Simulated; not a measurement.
```xyz
7
Lattice="2.365 1.365 9.044 -2.365 1.365 9.044 0.000 -2.730 9.044" Properties=species:S:1:pos:R:3 pbc="T T T" subject="BaLi4V2, from a guessed structure to a relaxed one" method="DFT, PBE, plane-wave PAW, files of the set soft_1, scalar-relativistic, ferromagnetic start, cell and ions relaxed at zero pressure; PAW set soft_1 (and 1 further level or step)" program="unnamed code" settings_of_one_run="cutoff 420 eV, 7×7×7 k-mesh, Fermi-Dirac occupations, smearing width 0.05 eV, collinear spin, PAW set soft 1, starting moments 0 2 2 0 0 0 0 μB" cost="2 runs, 66 s in all on 4 threads of Intel Xeon Platinum 8488C (Sapphire Rapids), shared host (the runs of this entry)" notes="In doubt: warnings of the run leave room for a lower electronic state, so energies may not be the lowest and differences between runs may mislead. The run is spin-polarised, with a total moment of 9.08 μB a cell (absolute 9.13). The program’s warnings: other magnetic order. Bands cross the Fermi level, so it is a metal or semimetal at this level. Spin-orbit coupling is left out, which can matter for elements this heavy. The program estimates, without running it, that another magnetic order lies lower than the one relaxed here." space_group_relaxed="R-3m" conventional_cell="a = 4.729, b = 4.729, c = 27.133 Å; α = 90.0°, β = 90.0°, γ = 120.0°" volume_per_atom="25.03 Å³ (guess 18.09)" total_moment="9.08 μB in the cell of 7 atoms"
Ba    0.000    0.000    0.000
V     0.000    0.000    6.689
V     0.000    0.000   20.443
Li    0.000    0.000   23.302
Li    0.000    0.000   14.988
Li    0.000    0.000    3.830
Li    0.000    0.000   12.145
```

[Logs are printed without paths, hosts, clocks, repeated set-up lines and the standing remarks that a program may print on its own settings, such as how far it seeks lower states.]

[Hosts, paths, dates, database ids (printed as entryN), source tags and the programs' standing remarks are cut or masked in the printed files.]
